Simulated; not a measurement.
**As (buckled honeycomb monolayer): the gap up the ladder of methods**

Wanted: a ladder of band gaps for As (buckled honeycomb monolayer), cheapest first.

Program: an electronic-structure code. Level of theory: density functionals, hybrids and G0W0, plane waves, PAW. Results are calculated unless marked as measured.

### 1. Set-up

The cell holds 2 atoms: 2 As. Cell: a = 3.544 Å, b = 3.544 Å, c = 26.000 Å, α = 90.0°, β = 90.0°, γ = 120.0°. Vacuum lies along c.

The structure was relaxed with PBEsol. The runs that relaxed it are not among those shown. The Coulomb interaction is cut off across the vacuum.

### 2. PBEsol on the 6×6×1 mesh

The cheap functional maps the bands first; the places of the edges decide which points the dearer methods must see.

This step: DFT, PBEsol, plane waves, PAW; PAW set soft_1.

input.yaml reads:

```yaml
crystal:
  lattice:
    - [3.5443329079, 0.0, 0.0]
    - [-1.7721664539, 3.0694823377, 0.0]
    - [0.0, 0.0, 26.0]
  atoms:
    - { symbol: As, position: [0.3333333333, 0.6666666667, 0.4732851741] }
    - { symbol: As, position: [0.6666666667, 0.3333333333, 0.5267148259] }
  periodic: [true, true, false]
kpoints:
  mp_grid: { grid: [6, 6, 1] }
  band_path:
    path:
      - [0, 0, 0]
      - [0.5, 0, 0]
      - [0.3333333333333, 0.3333333333333, 0]
      - [0, 0, 0]
    npoints: 10
hamiltonian:
  xc: pbesol
  pseudopotentials: { kind: paw, paw: { folder: soft_1 }, xc_functional: pbe }
scf:
  occupations: { method: fermi_dirac, width: 0.02 }
  n_extra_bands: 4
output:
  eigenvalues: true
  forces: true
  stress: true
  write_density: true
  write_potential: true
  elf: true
  volumetric_format: npy
```

Started as:

```
$ dft run input.yaml --threads 4 --pin off --max-ram 17510MiB --backend cpu --events-out ev --progress --plain --runs-dir out
```

Numbers of over 12 decimals in the logs are rounded to 6 here.

The program printed:

```text
scf.n_extra_bands = 4 over 15 filled bands (N_el = 30.0): the run solves 19 bands
Engine: dft, aarch64-unknown-linux-gnu
Pseudopotentials: kind: paw
Pseudopotential: As, paw, valence charge 15, recommended cutoff 420 eV (normal), soft_1/As.paw
Functional definition: PBEsol
  exchange = pbesol_x
  correlation = pbesol_c
Crystal: 2 atoms, lattice volume = 282.861 Å³
Basis set: ecut = 420 eV, 5469 PW (Γ), exchange–correlation on 48×48×360 points (8 copies of the dense FFT grid, shifted against one another)
Bands: 19, of which v1, the nominal top of the filled ones, is band 15 counted from 1 (14 counted from 0)
Symmetry: 12 space group operations
Space group: P-3m1 (ITA 164), of the structure as read, at distance tolerance 6.6e-5 Å
k-points: 7 of 36
Non-local potential: As, projectors of the file, l = 0: 2, l = 1: 2, l = 2: 3, l = 3: 1
PAW form: soft (Blöchl's): semilocal exchange-correlation on the pseudo side does not see the compensation charge
PAW frozen core: As, regenerated for the run's functional, and the local potential with it (the file was generated under x = pbe(κ = 0.804, μ = 0.219515), c = pbe(β = 0.066725))
PAW one-centre angular grid: As, 590 points (default); XC on 64 Gauss nodes
Initial density: superposition of atomic densities (neutral atoms: chi_scale 0, normalization atom)
Initial wavefunctions: pseudopotential atomic-orbital guess
Functional: x = pbesol(κ = 0.804, μ = 0.123457), c = pbesol(β = 0.046)
iter 1 solved again at ethr=1.01e-3 eV; its pass at ethr=3.10e-3 eV (dr2=3.03e-1 eV) is discarded
SCF iter   1: F=—  HF=-9625.904091 eV  |F-HF|=—  |Δ(HF+E_count)|=         —  Δρ=1.14e-2  dr2=3.04e-1  ethr=1.01e-3  ⟨swp⟩=1.9  Hψ=1103  notcnv=0
preconditioner: auto → none  [insulator: Δε(μ)=1.640 eV  Ē_g=9.771 eV  σ=0.020 eV  W_gap=1.00  n_scr=14 (ndim 8)  ℏωp=7.0 eV  f_vac=0.782  D(μ)=0.00/eV (n_scr^D=0)  ε∞_Penn≈1.5]
SCF iter   2: F=—  HF=-9625.841474 eV  |F-HF|=—  |Δ(HF+E_count)|=   6.26e-2  Δρ=5.23e-3  dr2=4.80e-2  ethr=1.01e-3  ⟨swp⟩=3.6  Hψ=246  notcnv=0
SCF iter   3: F=—  HF=-9625.834451 eV  |F-HF|=—  |Δ(HF+E_count)|=   7.02e-3  Δρ=1.02e-3  dr2=3.45e-3  ethr=1.60e-4  ⟨swp⟩=4.1  Hψ=307  notcnv=0
SCF iter   4: F=—  HF=-9625.833362 eV  |F-HF|=—  |Δ(HF+E_count)|=   1.09e-3  Δρ=3.22e-4  dr2=7.55e-5  ethr=1.15e-5  ⟨swp⟩=4.3  Hψ=323  notcnv=0
SCF iter   5: F=—  HF=-9625.833389 eV  |F-HF|=—  |Δ(HF+E_count)|=   2.63e-5  Δρ=3.76e-5  dr2=1.45e-6  ethr=2.52e-7  ⟨swp⟩=2.3  Hψ=178  notcnv=0
SCF iter   6: F=—  HF=-9625.833388 eV  |F-HF|=—  |Δ(HF+E_count)|=   2.45e-7  Δρ=3.18e-6  dr2=3.22e-8  ethr=3.33e-10  ⟨swp⟩=17.3  Hψ=1442  notcnv=0
SCF iter   7: F=-9625.833388 eV  HF=-9625.833388 eV  |F-HF|=4.38e-10  |Δ(HF+E_count)|=   7.09e-8  Δρ=1.11e-6  dr2=1.35e-9  ethr=1.07e-10  ⟨swp⟩=10.7  Hψ=965  notcnv=0
SCF 1 converged in 7 iterations: F = -9625.833388 eV  dr2 = 1.35e-9
[...]
NSCF: frozen V_eff on 31 k-points
WARN: The input density's exchange-correlation potential varies sharply where the density is thin. Do not read a vacuum level from v_tot or v_xc, or from such a field of the output density. On a cell that repeats whose density bears no net charge and no dipole along the vacuum's axis use v_es (v_loc + v_h of the components); under efield.dipole_correction with no amplitude use v_es + v_field, which holds any external [...]
SCF converged after 7 iterations
Free energy (F): -9625.833388 eV
Harris-Foulkes:  -9625.833388 eV  (|F-HF|=4.38e-10)
Internal energy: -9625.833388 eV  (E = F + TS)
E sigma→0 (E₀):  -9625.833388 eV
Fermi energy:    -4.554847 eV
--- Per-component energies (eV) ---
  E_band       = -916.308677
  E_kinetic    = 193.264803
  E_local      = -45424.053874  (includes V_loc(G=0)·N_el)
  E_nonlocal   = -783.327337
  E_hartree    = 22735.110929
  E_xc         = -138.845457
  E_vxc        = -145.832927  (∫ρ·V_xc dr)
  E_paw        = -3942.233181  (= ΣΔE_a)
  E_vpaw       = -226.580171  (= ΣTr[D̂ρ^β])
  E_aug_tail   = -0.000015  (compensation charges beyond the density's cutoff)
  E_ewald      = 17732.317884
  E_core_change = 1.932860  (= ΣΔE_core)
  E_smearing   = -0.000000  (= −TS)
  E_closure    = 0.000000  (closes the sum)
  Σ components = -9625.833388   (vs F -9625.833388, Δ=0.00e0)
--- Forces (eV/Å), atoms counted from 1 ---
  atom   1  As    -0.00000000     0.00000000     0.03463434
  atom   2  As     0.00000000    -0.00000000    -0.03463434
  max |Σ_I F_I| component: 6.94e-18 eV/Å
--- 2D stress c σ (N/m, compression-positive) ---
        0.141978      -0.000000       0.000000
       -0.000000       0.141978       0.000000
        0.000000       0.000000       0.000000
  P = ½ c Tr σ = 0.1420 N/m
--- Band table (eV; the first three rows and the last of 7) ---
  k-point 0: bands = [... 11 lower, -12.6500, -6.0558, -5.2837, -5.2837, -3.2012, -1.7438, -1.7438, -0.4684]
  k-point 1: bands = [... 11 lower, -12.5987, -7.6505, -5.9982, -5.8833, -3.0512, -1.0817, -1.0814, 0.0230]
  k-point 2: bands = [... 11 lower, -13.2922, -9.1975, -6.9287, -6.1755, -3.8040, -1.5290, -0.6992, 1.0797]
  k-point 6: bands = [... 11 lower, -15.4071, -9.9707, -7.4493, -7.4493, -3.5033, -0.7322, -0.7322, 2.7654]
```

Run time: 2.1 s. Hardware: 4 threads of Arm Neoverse V1, shared host; peak memory 0.49 GiB.

In the SCF lines HF is the Harris–Foulkes energy and dr2 the Hartree energy of the density residual, in eV; the loop may stop once dr2 is under the threshold and the program's other checks hold. Hψ counts applications of the Hamiltonian.

This step gave:

* filled bands: 15
* gap: 1.476 eV
* valence top at: Γ
* conduction bottom at: k = (0.300, 0.000, 0.000)
* least direct gap: 2.082 eV
* cell height: 26.00 Å
* thickness between outer atoms: 1.389 Å
* ionisation potential (top face): 5.284 eV
* electron affinity (top face): 3.808 eV

The gap is indirect, with the least direct gap 0.61 eV higher.

### 3. PBEsol+SOC on the 9×9×1 mesh

The many-body steps leave out spin-orbit coupling, so its effect is taken from a two-component run, with twice the bands.

This step: DFT, PBEsol with spin-orbit coupling, plane waves, PAW; PAW set soft_1.

input.yaml reads:

```yaml
crystal:
  lattice:
    - [3.5443329079, 0.0, 0.0]
    - [-1.7721664539, 3.0694823377, 0.0]
    - [0.0, 0.0, 26.0]
  atoms:
    - { symbol: As, position: [0.3333333333, 0.6666666667, 0.4732851741] }
    - { symbol: As, position: [0.6666666667, 0.3333333333, 0.5267148259] }
  periodic: [true, true, false]
kpoints:
  mp_grid: { grid: [9, 9, 1] }
  band_path:
    path:
      - [0, 0, 0]
      - [0.5, 0, 0]
      - [0.3333333333333, 0.3333333333333, 0]
      - [0, 0, 0]
    npoints: 10
hamiltonian:
  xc: pbesol
  pseudopotentials: { kind: paw_fr, paw: { folder: soft_1 }, xc_functional: pbe }
scf:
  occupations: { method: fixed }
  n_extra_bands: 8
magnetization:
  noncollinear: true
  spin_orbit: true
output:
  eigenvalues: true
  forces: true
  stress: true
```

The program printed:

```text
[...]
non-collinear run that drives no moment, with spin-orbit: no starting moment large enough to seed its density (crystal.atoms[].spin), no starting occupations that ask for one, no magnetisation constraint and no magnetic field, so the semilocal B_xc is pinned to zero
Crystal: 2 atoms, lattice volume = 282.861 Å³
Basis set: ecut = 420 eV, 5469 PW (Γ), exchange–correlation on 48×48×360 points (8 copies of the dense FFT grid, shifted against one another)
Bands: 38, of which v1, the nominal top of the filled ones, is band 30 counted from 1 (29 counted from 0)
Symmetry: 12 space group operations + 12 with time reversal
[...]
k-points: 12 of 81
Projection manifold: j_resolved (fully-relativistic pseudo-atomic orbitals)
[...]
--- Forces (eV/Å), atoms counted from 1 ---
  atom   1  As    -0.00000000     0.00000000    -0.00038437
  atom   2  As     0.00000000     0.00000000     0.00038437
  max |Σ_I F_I| component: 4.34e-19 eV/Å
--- 2D stress c σ (N/m, compression-positive) ---
        0.015510      -0.000000       0.000000
       -0.000000       0.015510       0.000000
        0.000000       0.000000       0.000000
  P = ½ c Tr σ = 0.0155 N/m
--- Band table (eV; the first three rows and the last of 12) ---
  k-point 0: bands = [... 26 lower, -5.4001, -5.4001, -5.1730, -5.1730, -3.2235, -3.2235, -1.8772 (-1.8772°), -1.8772 (-1.8772°), ... 4 higher]
  k-point 1: bands = [... 26 lower, -5.9964, -5.9964, -5.6419, -5.6419, -2.6660, -2.6660, -1.6479 (-1.6479°), -1.6479 (-1.6479°), ... 4 higher]
  k-point 2: bands = [... 26 lower, -6.3839, -6.3839, -5.8308, -5.8308, -3.5046, -3.5046, -0.9391 (-0.9391°), -0.9391 (-0.9391°), ... 4 higher]
  k-point 11: bands = [... 26 lower, -7.5008, -7.5008, -7.4288, -7.4288, -3.5179, -3.5179, -0.7835, -0.7835, ... 4 higher]
  ° read free of the cell's end (the report's vacuum.weakly_bound_levels)
[key lines of the parts left out:]
SCF converged after 6 iterations
Magnetization: |M| = 0.0000 μB,  M = (+0.0000, +0.0000, +0.0000) μB
Free energy (F): -9626.099412 eV
Fermi energy:    -5.172975 eV
```

Elapsed: 20 s, on 4 threads; peak memory 1.1 GiB.

This step gave:

* filled bands: 30
* gap: 1.351 eV
* valence top at: Γ
* conduction bottom at: k = (0.300, 0.000, 0.000)
* least direct gap: 1.949 eV
* cell height: 26.00 Å
* thickness between outer atoms: 1.389 Å
* ionisation potential (top face): 5.173 eV
* electron affinity (top face): 3.822 eV

The gap stands −0.12 eV against PBEsol.

### 4. HSE06 on the 6×6×1 mesh

The screened hybrid is the usual rung above semilocal functionals: a quarter of exact exchange, cut off beyond a few ångström.

This step: DFT, HSE06, plane waves, PAW; PAW set soft_1.

input.yaml reads:

```yaml
crystal:
  lattice:
    - [3.5443329079, 0.0, 0.0]
    - [-1.7721664539, 3.0694823377, 0.0]
    - [0.0, 0.0, 26.0]
  atoms:
    - { symbol: As, position: [0.3333333333, 0.6666666667, 0.4732851741] }
    - { symbol: As, position: [0.6666666667, 0.3333333333, 0.5267148259] }
  periodic: [true, true, false]
kpoints:
  mp_grid: { grid: [6, 6, 1] }
  band_path:
    path:
      - [0.0, 0.0, 0.0]
      - [0.5, 0.0, 0.0]
      - [0.3333333333, 0.3333333333, 0.0]
      - [0.3, 0.0, 0.0]
    npoints: 1
hamiltonian:
  xc: hse06
  pseudopotentials: { kind: paw, paw: { folder: soft_1 } }
scf:
  occupations: { method: fixed }
  n_extra_bands: 4
  convergence: { dr2_threshold: 1.0e-10 }
output:
  eigenvalues: true
```

The program printed:

```text
[...]
davidson cushion auto → on  (no smearing: the cushion is to keep the highest requested band from converging to the state above it; pin scf.eigensolver.cushion to override)
Crystal: 2 atoms, lattice volume = 282.861 Å³
Basis set: ecut = 420 eV, 5469 PW (Γ)
Bands: 19, of which v1, the nominal top of the filled ones, is band 15 counted from 1 (14 counted from 0)
Symmetry: 12 space group operations
[...]
k-points: 7 of 36
[...]
--- Band table (eV; the first three rows and the last of 7) ---
  k-point 0: bands = [... 11 lower, -13.7177, -6.5193, -5.6749, -5.6749, -2.7336, -1.3184, -1.3184, -0.4128]
  k-point 1: bands = [... 11 lower, -13.6408, -8.2002, -6.4453, -6.3403, -2.6947, -0.6754, -0.5888, 0.1348]
  k-point 2: bands = [... 11 lower, -14.3837, -9.9545, -7.4733, -6.6429, -3.5293, -1.1114, -0.1674, 1.1542]
  k-point 6: bands = [... 11 lower, -16.7453, -10.7715, -8.0493, -8.0493, -3.2169, -0.2420, -0.2420, 3.1001]
  the weakly bound empty levels are not read free of the cell's end (exact_exchange)
[key lines of the parts left out:]
Free energy (F): -9714.493047 eV
Fermi energy:    -5.674897 eV
```

It took 42 s on 4 threads; peak memory 3 GiB; 2.6 min of CPU time.

This step gave:

```
gap                             : 2.146 eV
valence top at                  : Γ
conduction bottom at            : k = (0.000, 0.333, 0.000)
least direct gap                : 2.941 eV
ionisation potential (top face) : 5.675 eV
electron affinity (top face)    : 3.529 eV
```

The gap stands +0.67 eV against PBEsol.

### 5. PBE0 on the 6×6×1 mesh

PBE0 differs from HSE06 by long-range exchange, so the pair shows what that tail is worth.

This step: DFT, PBE0, plane waves, PAW; PAW set soft_1.

Edit input.yaml of step 4 so:

```diff
@@ -19,3 +19,3 @@
 hamiltonian:
-  xc: hse06
+  xc: pbe0
   pseudopotentials: { kind: paw, paw: { folder: soft_1 } }
@@ -24,3 +24,2 @@
   n_extra_bands: 4
-  convergence: { dr2_threshold: 1.0e-10 }
 output:
```

The program printed:

```text
[...]
Crystal: 2 atoms, lattice volume = 282.861 Å³
Basis set: ecut = 420 eV, 5469 PW (Γ)
Bands: 19, of which v1, the nominal top of the filled ones, is band 15 counted from 1 (14 counted from 0)
Symmetry: 12 space group operations
[...]
k-points: 7 of 36
[...]
SCF iter   4: F=-9712.240809 eV  HF=-9712.240801 eV  |F-HF|=8.12e-6  |Δ(HF+E_count)|=   8.68e-4  Δρ=3.63e-4  dr2=1.19e-4  ethr=1.71e-6  ⟨swp⟩=4.6  Hψ=489  notcnv=0  defer=1
[...]
--- Band table (eV; the first three rows and the last of 7) ---
  k-point 0: bands = [... 11 lower, -14.1449, -6.9043, -6.0013, -6.0013, -2.4147, -0.9526, -0.9526, -0.1902]
  k-point 1: bands = [... 11 lower, -14.0659, -8.5711, -6.7809, -6.7095, -2.3573, -0.3487, -0.2091, 0.3521]
  k-point 2: bands = [... 11 lower, -14.8071, -10.3596, -7.8268, -7.0036, -3.2015, -0.7476, 0.2217, 1.4069]
  k-point 6: bands = [... 11 lower, -17.1726, -11.1833, -8.4257, -8.4257, -2.8727, 0.1379, 0.1379, 3.4572]
  the weakly bound empty levels are not read free of the cell's end (exact_exchange)
[key lines of the parts left out:]
Free energy (F): -9714.420018 eV
Fermi energy:    -6.001324 eV
```

Run time: 41 s. Hardware: 4 threads; peak memory 3 GiB.

Numbers from this step:

```
gap                             : 2.800 eV
valence top at                  : Γ
conduction bottom at            : k = (0.000, 0.333, 0.000)
least direct gap                : 3.587 eV
ionisation potential (top face) : 6.001 eV
electron affinity (top face)    : 3.201 eV
```

The gap stands +1.32 eV against PBEsol.

(Part 1 of 2 ends here.)

[Paths, hosts, dates, memory and timing lines, banners, echoed tables and standing remarks are left out of the program output.]

[Logs are printed without paths, hosts, clocks, repeated set-up lines and the standing remarks that a program may print on its own settings, such as how far it seeks lower states.]

[Runs of the session that timed out or met a known fault of the program may be left out.]

[Cells called generated may have been cut or substituted from an entry of the Crystallography Open Database or the Materials Project.]

[Hosts, paths, dates, database ids (printed as entryN), source tags and the programs' standing remarks are cut or masked in the printed files.]
